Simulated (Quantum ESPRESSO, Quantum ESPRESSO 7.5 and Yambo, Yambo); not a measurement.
# A GW chain in Yambo: SnSeS (1T monolayer (Janus))

How does a plane-wave GW calculation on SnSeS (1T monolayer (Janus)) run from the first input to the gap?

Program: Quantum ESPRESSO 7.5 and Yambo 5.3.0. Level of theory: PBE and many-body steps on it, plane waves. Results are calculated unless marked as measured.

## 1. The starting structure

The cell holds 3 atoms: 1 Sn, 1 S and 1 Se. Cell: a = 3.789 Å, b = 3.789 Å, c = 15.000 Å, α = 90.0°, β = 90.0°, γ = 120.0°. Vacuum lies along c.

The structure was relaxed with PBE. The runs that relaxed it are not among those shown.

## 2. Ground state

This step: Quantum ESPRESSO 7.5; DFT, PBE, plane waves, norm-conserving pseudopotentials.

The ground-state density comes first.

The input, pw.in:

```
&control
  calculation = 'scf'
  prefix = 'x'
  outdir = 'o'
  pseudo_dir = 'pseudo'
/
&system
  ibrav = 0
  nat = 3
  ntyp = 3
  ecutwfc = 104.0
  nbnd = 31
  force_symmorphic = .true.
/
&electrons
  conv_thr = 1e-10
  electron_maxstep = 80
  mixing_beta = 0.5
/
ATOMIC_SPECIES
  Sn 118.71 Sn.upf
  S 32.06 S.upf
  Se 78.971 Se.upf
CELL_PARAMETERS angstrom
  3.7894614541 -0.0000000000 0.0000000000
  -1.8947307270 3.2817698859 0.0000000000
  0.0000000000 0.0000000000 15.0000000000
ATOMIC_POSITIONS crystal
  Sn 0.0000000000 0.0000000000 0.5034423707
  S 0.3333333333 0.6666666667 0.6008069445
  Se 0.6666666667 0.3333333333 0.3957506848
K_POINTS automatic
  9 9 1 0 0 0
```

Launch:

```console
$ OMP_NUM_THREADS=1 mpirun -n 4 pw.x -nk 4 -in pw.in > pw.out
```

The program printed:

```text
Program PWSCF v.7.5 starts

     This program is part of the open-source Quantum ESPRESSO suite
     for quantum simulation of materials; please cite
         "P. Giannozzi et al., J. Phys.:Condens. Matter 21 395502 (2009);
         "P. Giannozzi et al., J. Phys.:Condens. Matter 29 465901 (2017);
         "P. Giannozzi et al., J. Chem. Phys. 152 154105 (2020);
     in publications or presentations arising from this work. More details at
     Message from routine setup:
     using ibrav=0 with symmetry is DISCOURAGED, use correct ibrav instead

     G-vector sticks info

     bravais-lattice index     =            0
     lattice parameter (alat)  =       7.1610  a.u.
     unit-cell volume          =    1258.8485 (a.u.)^3
     number of atoms/cell      =            3
     number of atomic types    =            3
     number of electrons       =        52.00
     number of Kohn-Sham states=           31
     kinetic-energy cutoff     =     104.0000  Ry
     charge density cutoff     =     416.0000  Ry
     scf convergence threshold =      1.0E-10
     mixing beta               =       0.5000
     number of iterations used =            8  plain     mixing
     Exchange-correlation= PBE
                           (   1   4   3   4   0   0   0)

     celldm(1)=   7.161044  celldm(2)=   0.000000  celldm(3)=   0.000000
     celldm(4)=   0.000000  celldm(5)=   0.000000  celldm(6)=   0.000000

     crystal axes: (cart. coord. in units of alat)
               a(1) = (   1.000000  -0.000000   0.000000 )
               a(2) = (  -0.500000   0.866025   0.000000 )
               a(3) = (   0.000000   0.000000   3.958346 )

     reciprocal axes: (cart. coord. in units 2 pi/alat)
               b(1) = (  1.000000  0.577350 -0.000000 )
               b(2) = (  0.000000  1.154701 -0.000000 )
               b(3) = ( -0.000000 -0.000000  0.252631 )
     Pseudo is Norm-conserving + core correction, Zval = 22.0
     Generated using ONCVPSP code by D. R. Hamann
     Using radial grid of 1628 points,  6 beta functions with:
     Pseudo is Norm-conserving + core correction, Zval =  6.0
     Generated using ONCVPSP code by D. R. Hamann
     Using radial grid of 1146 points,  6 beta functions with:
     Pseudo is Norm-conserving + core correction, Zval = 24.0
     Generated using ONCVPSP code by D. R. Hamann
     Using radial grid of 1214 points,  6 beta functions with:
     Sn               22.00   118.71000     Sn( 1.00)
     S                 6.00    32.06000     S ( 1.00)
     Se               24.00    78.97100     Se( 1.00)

      6 Sym. Ops. (no inversion) found

   Cartesian axes

     site n.     atom                  positions (alat units)
         1        Sn     tau(   1) = (   0.0000000   0.0000000   1.9927991  )
         2        S      tau(   2) = (  -0.0000000   0.5773503   2.3782018  )
         3        Se     tau(   3) = (   0.5000000   0.2886751   1.5665182  )

     number of k points=    12
                       cart. coord. in units 2pi/alat
        k(    1) = (   0.0000000   0.0000000   0.0000000), wk =   0.0246914
        k(    2) = (   0.0000000   0.1283001   0.0000000), wk =   0.1481481
        k(    3) = (   0.0000000   0.2566001   0.0000000), wk =   0.1481481
        k(    4) = (   0.0000000   0.3849002   0.0000000), wk =   0.1481481
        k(    5) = (   0.0000000   0.5132002   0.0000000), wk =   0.1481481
        k(    6) = (   0.1111111   0.1924501   0.0000000), wk =   0.1481481
        k(    7) = (   0.1111111   0.3207501   0.0000000), wk =   0.2962963
        k(    8) = (   0.1111111   0.4490502   0.0000000), wk =   0.2962963
        k(    9) = (   0.1111111   0.5773503   0.0000000), wk =   0.1481481
        k(   10) = (   0.2222222   0.3849002   0.0000000), wk =   0.1481481
        k(   11) = (   0.2222222   0.5132002   0.0000000), wk =   0.2962963
        k(   12) = (   0.3333333   0.5773503   0.0000000), wk =   0.0493827

     Dense  grid:   180431 G-vectors     FFT dimensions: (  48,  48, 192)

     Initial potential from superposition of free atoms

     starting charge      51.9984, renormalised to      52.0000
     Starting wfcs are   30 randomized atomic wfcs +    1 random wfcs

     per-process dynamical memory:   141.0 Mb

     Self-consistent Calculation

     iteration #  1     ecut=   104.00 Ry     beta= 0.50

     Threshold (ethr) on eigenvalues was too large:
     Diagonalizing with lowered threshold

     total energy              =   -1141.78739814 Ry
     estimated scf accuracy    <       0.11245734 Ry

     iteration #  2     ecut=   104.00 Ry     beta= 0.50

     total energy              =   -1141.80346810 Ry
     estimated scf accuracy    <       0.04973929 Ry

     iteration #  3     ecut=   104.00 Ry     beta= 0.50

     total energy              =   -1141.81109890 Ry
     estimated scf accuracy    <       0.03244738 Ry

     iteration #  4     ecut=   104.00 Ry     beta= 0.50

     total energy              =   -1141.81627435 Ry
     estimated scf accuracy    <       0.00554023 Ry

     iteration #  5     ecut=   104.00 Ry     beta= 0.50

     total energy              =   -1141.81702076 Ry
     estimated scf accuracy    <       0.00023582 Ry

     iteration #  6     ecut=   104.00 Ry     beta= 0.50

     total energy              =   -1141.81703195 Ry
     estimated scf accuracy    <       0.00000753 Ry

     iteration #  7     ecut=   104.00 Ry     beta= 0.50

     total energy              =   -1141.81703369 Ry
     estimated scf accuracy    <       0.00000056 Ry

     iteration #  8     ecut=   104.00 Ry     beta= 0.50

     total energy              =   -1141.81703379 Ry
     estimated scf accuracy    <       0.00000003 Ry

     iteration #  9     ecut=   104.00 Ry     beta= 0.50

     total energy              =   -1141.81703380 Ry
     estimated scf accuracy    <       0.00000001 Ry

     iteration # 10     ecut=   104.00 Ry     beta= 0.50

     total energy              =   -1141.81703380 Ry
     estimated scf accuracy    <          3.5E-10 Ry

     iteration # 11     ecut=   104.00 Ry     beta= 0.50

     End of self-consistent calculation

          k = 0.0000 0.0000 0.0000 ( 22611 PWs)   bands (ev):

  -207.3500-146.8413-146.8413-146.8098-129.6005 -85.3782 -85.3782 -85.3729
   -47.0240 -47.0240 -46.9949 -46.9949 -46.9845 -21.5830 -21.5830 -21.5533
   -21.5369 -21.5369 -13.8862 -12.4251  -5.8099  -1.5105  -1.3414  -1.3414
    -0.4541  -0.4541   1.1896   2.8234   4.3414   4.3414   4.9583

          k = 0.0000 0.1283 0.0000 ( 22582 PWs)   bands (ev):

  -207.3500-146.8413-146.8413-146.8098-129.6005 -85.3782 -85.3782 -85.3729
   -47.0240 -47.0239 -46.9949 -46.9949 -46.9844 -21.5879 -21.5779 -21.5497
   -21.5403 -21.5367 -13.7657 -12.3428  -5.8534  -2.1114  -1.5933  -1.4589
    -1.1274  -0.4706   1.6735   3.4200   4.2021   4.6136   5.2357

          k = 0.0000 0.2566 0.0000 ( 22574 PWs)   bands (ev):

  -207.3500-146.8413-146.8413-146.8098-129.6005 -85.3783 -85.3782 -85.3729
   -47.0240 -47.0238 -46.9949 -46.9949 -46.9843 -21.6024 -21.5672 -21.5498
   -21.5375 -21.5340 -13.4197 -12.1322  -6.1084  -3.3264  -2.1239  -2.0923
    -1.3073  -0.5801   1.6478   3.7191   5.0427   5.1457   5.6804

          k = 0.0000 0.3849 0.0000 ( 22564 PWs)   bands (ev):

     [... further k-points ...]

     highest occupied, lowest unoccupied level (ev):    -0.4541    0.5664

!    total energy              =   -1141.81703380 Ry
     estimated scf accuracy    <          3.7E-11 Ry

     The total energy is the sum of the following terms:
     one-electron contribution =   -2861.65850183 Ry
     hartree contribution      =    1388.19138534 Ry
     xc contribution           =    -118.05807604 Ry
     ewald contribution        =     449.70815873 Ry

     convergence has been achieved in  11 iterations

     XML data file, charge density, pseudopotentials, collected wavefunctions

=------------------------------------------------------------------------------=
   JOB DONE.
=------------------------------------------------------------------------------=
```

Run time: 46 s. Hardware: 4 MPI ranks of Arm Neoverse V1, shared host; peak memory 0.94 GiB; 3 min of CPU time.

This step gave:

- total energy: -15535.2122 eV
- gap: 1.020 eV
- k of the valence top: 0, 0, 0
- k of the conduction bottom: 0, 0.4444, 0
- least direct gap: 1.404 eV

The gap is indirect, with the least direct gap 0.38 eV higher.

## 3. Bands along the symmetry lines

The cheap functional maps the bands first; the places of the edges decide which points the dearer methods must see.

The input, pw.in:

```
&control
  calculation = 'bands'
  prefix = 'x'
  outdir = 'o'
  pseudo_dir = 'pseudo'
/
&system
  ibrav = 0
  nat = 3
  ntyp = 3
  ecutwfc = 104.0
  nbnd = 32
  force_symmorphic = .true.
/
&electrons
  conv_thr = 1e-9
  electron_maxstep = 80
  diago_full_acc = .true.
  diago_thr_init = 5e-6
/
ATOMIC_SPECIES
  Sn 118.71 Sn.upf
  S 32.06 S.upf
  Se 78.971 Se.upf
CELL_PARAMETERS angstrom
  3.7894614541 -0.0000000000 0.0000000000
  -1.8947307270 3.2817698859 0.0000000000
  0.0000000000 0.0000000000 15.0000000000
ATOMIC_POSITIONS crystal
  Sn 0.0000000000 0.0000000000 0.5034423707
  S 0.3333333333 0.6666666667 0.6008069445
  Se 0.6666666667 0.3333333333 0.3957506848
K_POINTS crystal
  25
  0.00000000 0.00000000 0.00000000 1
  0.06250000 0.00000000 0.00000000 1
  0.12500000 0.00000000 0.00000000 1
  0.18750000 0.00000000 0.00000000 1
  0.25000000 0.00000000 0.00000000 1
  0.31250000 0.00000000 0.00000000 1
  0.37500000 0.00000000 0.00000000 1
  0.43750000 0.00000000 0.00000000 1
  0.50000000 0.00000000 0.00000000 1
  0.47916667 0.04166667 0.00000000 1
  0.45833333 0.08333333 0.00000000 1
  0.43750000 0.12500000 0.00000000 1
  0.41666666 0.16666666 0.00000000 1
  0.39583333 0.20833333 0.00000000 1
  0.37500000 0.25000000 0.00000000 1
  0.35416666 0.29166666 0.00000000 1
  0.33333333 0.33333333 0.00000000 1
  0.29166666 0.29166666 0.00000000 1
  0.25000000 0.25000000 0.00000000 1
  0.20833333 0.20833333 0.00000000 1
  0.16666666 0.16666666 0.00000000 1
  0.12500000 0.12500000 0.00000000 1
  0.08333333 0.08333333 0.00000000 1
  0.04166667 0.04166667 0.00000000 1
  0.00000000 0.00000000 0.00000000 1
```

The program printed:

```text
[banner, memory and clock lines left out]
Program PWSCF v.7.5 starts

     Atomic positions and unit cell read from directory:
     o/x.save/

     Message from routine setup:
     using ibrav=0 with symmetry is DISCOURAGED, use correct ibrav instead

     G-vector sticks info

     bravais-lattice index     =            0
     lattice parameter (alat)  =       7.1610  a.u.
     unit-cell volume          =    1258.8485 (a.u.)^3
     number of atoms/cell      =            3
     number of atomic types    =            3
     number of electrons       =        52.00
     number of Kohn-Sham states=           32
     kinetic-energy cutoff     =     104.0000  Ry
     charge density cutoff     =     416.0000  Ry
     Exchange-correlation= PBE
                           (   1   4   3   4   0   0   0)

     celldm(1)=   7.161044  celldm(2)=   0.000000  celldm(3)=   0.000000
     celldm(4)=   0.000000  celldm(5)=   0.000000  celldm(6)=   0.000000

     crystal axes: (cart. coord. in units of alat)
               a(1) = (   1.000000  -0.000000   0.000000 )
               a(2) = (  -0.500000   0.866025   0.000000 )
               a(3) = (   0.000000   0.000000   3.958346 )

     reciprocal axes: (cart. coord. in units 2 pi/alat)
               b(1) = (  1.000000  0.577350 -0.000000 )
               b(2) = (  0.000000  1.154701 -0.000000 )
               b(3) = ( -0.000000 -0.000000  0.252631 )
     Pseudo is Norm-conserving + core correction, Zval = 22.0
     Generated using ONCVPSP code by D. R. Hamann
     Using radial grid of 1628 points,  6 beta functions with:
     Pseudo is Norm-conserving + core correction, Zval =  6.0
     Generated using ONCVPSP code by D. R. Hamann
     Using radial grid of 1146 points,  6 beta functions with:
     Pseudo is Norm-conserving + core correction, Zval = 24.0
     Generated using ONCVPSP code by D. R. Hamann
     Using radial grid of 1214 points,  6 beta functions with:
     Sn               22.00   118.71000     Sn( 1.00)
     S                 6.00    32.06000     S ( 1.00)
     Se               24.00    78.97100     Se( 1.00)

      6 Sym. Ops. (no inversion) found

   Cartesian axes

     site n.     atom                  positions (alat units)
         1        Sn     tau(   1) = (   0.0000000   0.0000000   1.9927991  )
         2        S      tau(   2) = (  -0.0000000   0.5773503   2.3782018  )
         3        Se     tau(   3) = (   0.5000000   0.2886751   1.5665182  )

     number of k points=    25
                       cart. coord. in units 2pi/alat
        k(    1) = (   0.0000000   0.0000000   0.0000000), wk =   0.0800000
        k(    2) = (   0.0625000   0.0360844   0.0000000), wk =   0.0800000
        k(    3) = (   0.1250000   0.0721688   0.0000000), wk =   0.0800000
[...]
[... 13 further rows ...]
        k(   24) = (   0.0416667   0.0721688   0.0000000), wk =   0.0800000
        k(   25) = (   0.0000000   0.0000000   0.0000000), wk =   0.0800000

     Dense  grid:   180431 G-vectors     FFT dimensions: (  48,  48, 192)

     The potential is recalculated from file :
     o/x.save/charge-density

     Starting wfcs are   30 randomized atomic wfcs +    2 random wfcs

     Band Structure Calculation

     End of band structure calculation

          k = 0.0000 0.0000 0.0000 ( 22611 PWs)   bands (ev):

  -207.3500-146.8413-146.8413-146.8098-129.6006 -85.3782 -85.3782 -85.3730
   -47.0240 -47.0240 -46.9949 -46.9949 -46.9845 -21.5831 -21.5831 -21.5534
   -21.5370 -21.5370 -13.8862 -12.4251  -5.8099  -1.5106  -1.3414  -1.3414
    -0.4541  -0.4541   1.1896   2.8234   4.3414   4.3414   4.9583   5.5295

          k = 0.0625 0.0361 0.0000 ( 22615 PWs)   bands (ev):

  -207.3500-146.8413-146.8413-146.8098-129.6006 -85.3782 -85.3782 -85.3730
[...]
k = 0.1250 0.0722 0.0000 ( 22598 PWs)   bands (ev):

  -207.3500-146.8413-146.8413-146.8098-129.6006 -85.3783 -85.3782 -85.3730
[...]
k = 0.0417 0.0722 0.0000 ( 22593 PWs)   bands (ev):

  -207.3500-146.8413-146.8413-146.8098-129.6006 -85.3782 -85.3782 -85.3730
[...]
k = 0.0000 0.0000 0.0000 ( 22611 PWs)   bands (ev):

  -207.3500-146.8413-146.8413-146.8098-129.6006 -85.3782 -85.3782 -85.3730
[...]
-21.5370 -21.5370 -13.8862 -12.4251  -5.8099  -1.5106  -1.3414  -1.3414
    -0.4541  -0.4541   1.1896   2.8234   4.3414   4.3414   4.9583   5.5295

     XML data file, pseudopotentials, collected wavefunctions
```

It took 23 s on 4 MPI ranks; peak memory 0.69 GiB; 93 s of CPU time.

This step gave:

- gap: 0.9617 eV
- k of the valence top: 0, 0, 0
- k of the conduction bottom: 0.5, 0, 0
- least direct gap: 1.359 eV

The gap is 0.962 eV, −0.059 eV from the run before at this level.

Electronic bands along the path, in eV, zero at the top of the highest filled band:

| point | band 23 | band 24 | band 25 | band 26 | band 27 | band 28 | band 29 | band 30 |
| --- | --- | --- | --- | --- | --- | --- | --- | --- |
| Γ | -0.89 | -0.89 | 0.00 | 0.00 | 1.64 | 3.28 | 4.80 | 4.80 |
| halfway | -1.86 | -1.76 | -0.82 | -0.16 | 1.95 | 4.25 | 5.63 | 5.71 |
| M | -2.37 | -2.23 | -0.72 | -0.40 | 0.96 | 4.26 | 5.70 | 5.92 |
| halfway | -3.14 | -2.49 | -0.89 | -0.68 | 1.70 | 5.26 | 5.53 | 5.97 |
| K | -3.52 | -3.23 | -0.91 | -0.77 | 2.01 | 5.47 | 5.59 | 6.71 |
| halfway | -2.80 | -1.50 | -0.95 | -0.49 | 2.25 | 4.91 | 5.19 | 5.80 |
| Γ | -0.89 | -0.89 | 0.00 | 0.00 | 1.64 | 3.28 | 4.80 | 4.80 |

[end of part 1 of 3]

[Paths, hosts, dates, memory and timing lines, banners, echoed tables and standing remarks are left out of the program output.]

[Logs are printed without paths, hosts, clocks, repeated set-up lines and the standing remarks that a program may print on its own settings, such as how far it seeks lower states.]

[Runs of the session that timed out or met a known fault of the program may be left out.]

[Hosts, paths, dates, database ids (printed as entryN), source tags and the programs' standing remarks are cut or masked in the printed files.]
